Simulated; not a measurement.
# SnPt (model cell, started as zinc blende), mode at q = (0, -0.5, -0.5) of 21.0i cm⁻¹, pattern of space group no. 20: energy from the parent against largest atomic shift, fitted and tested on a withheld row

System: SnPt (model cell, started as zinc blende), mode at q = (0, -0.5, -0.5) of 21.0i cm⁻¹, pattern of space group no. 20, 2 Pt and 2 Sn in the cell. Cell as run: a = 4.177, b = 4.177, c = 5.907 Å, angles 90.0, 90.0, 90.0°, 4 atoms. From the study “SnPt (model cell, started as zinc blende): a soft mode frozen in”.

Method: DFT LDA, scalar-relativistic, plane waves, PAW. Settings shared by all rows: cutoff 420 eV, Methfessel-Paxton occupations, smearing width 0.15 eV. Each path keeps the symmetry of its pattern, so a lower phase may lie along a pattern not tried. The volume moved by more than a tenth on the k mesh of the start, so the energy gain is rough. Spin-orbit coupling is left out, which can matter for the heavy elements here. The starting cell was built on a prototype and not taken from a measurement, so the phase need not exist.

Results; the value marked ? is withheld:

```csv
largest atomic shift (Å),energy from the parent (meV/atom)
0,0.00
0.04,-0.18
0.08,-0.68
0.14,-1.70
0.22,-2.24
0.32,?
0.45,24.70
```

What energy from the parent should the row at largest atomic shift = 0.32 Å hold? Fit a suitable law to the other rows.

**Law.** Measured from the parent, where it is zero, the energy is expanded in even powers of the amplitude, as for a mode whose two signs are alike. In symbols, E = c2 u² + c4 u⁴ + c6 u⁶, with energy from the parent in meV/atom.

**Fit.** Least squares on 5 rows gives c2 = -115.877, c4 = 1520.64 and c6 = -1708.95.

```csv
largest atomic shift (Å),computed,fit,computed − fit
0.04,-0.18,-0.182,0.002
0.08,-0.68,-0.680,0.000
0.14,-1.70,-1.700,0.000
0.22,-2.24,-2.240,0.000
0.45,24.70,24.700,0.000
```

The quadratic term is negative, so the parent is unstable along this mode; the fit's minimum lies at u = 0.202 Å, 2.31 meV/atom down.

**Prediction.** At largest atomic shift = 0.32 Å the law predicts 2.244 meV/atom. The computed value is 2.22 meV/atom, 0.024 below the prediction. The row lies between fitted rows, so this is an interpolation.

Wall times in the study that this comes from, which may hold more runs than are used here (LDA, SnPt, cutoff 420 eV), all on 4 threads of Arm Neoverse V2, shared host:

| run | atoms | k-mesh | q-mesh | runs | wall time |
| --- | --- | --- | --- | --- | --- |
| SCF | 2 | 6×6×6 | – | 1 | 0.55 s |
| cell relaxation | 2 | 6×6×6 | – | 1 | 2.7 s |
| cell relaxation | 2 | 12×12×12 | – | 3 | 4 to 30 s each |
| SCF | 2 | 12×12×12 | – | 1 | 1.6 s |
| DFPT phonons | 2 | 12×12×12 | – | 2 | 14 to 35 s each |
| DFPT phonons | 2 | 12×12×12 | 4×4×4 | 1 | 6.4 min |
| SCF | 8 | 6×6×6 | – | 8 | 8.2 to 9 s each |
| cell relaxation | 8 | 6×6×6 | – | 1 | 2 min |
| cell relaxation | 8 | 8×8×8 | – | 1 | 94 s |
| SCF | 4 | 10×10×6 | – | 13 | 6.2 to 13 s each |
| cell relaxation | 4 | 10×10×6 | – | 1 | 6.4 min |

[Logs are printed without paths, hosts, clocks, repeated set-up lines and the standing remarks that a program may print on its own settings, such as how far it seeks lower states.]

[Hosts, paths, dates, database ids (printed as entryN), source tags and the programs' standing remarks are cut or masked in the printed files.]
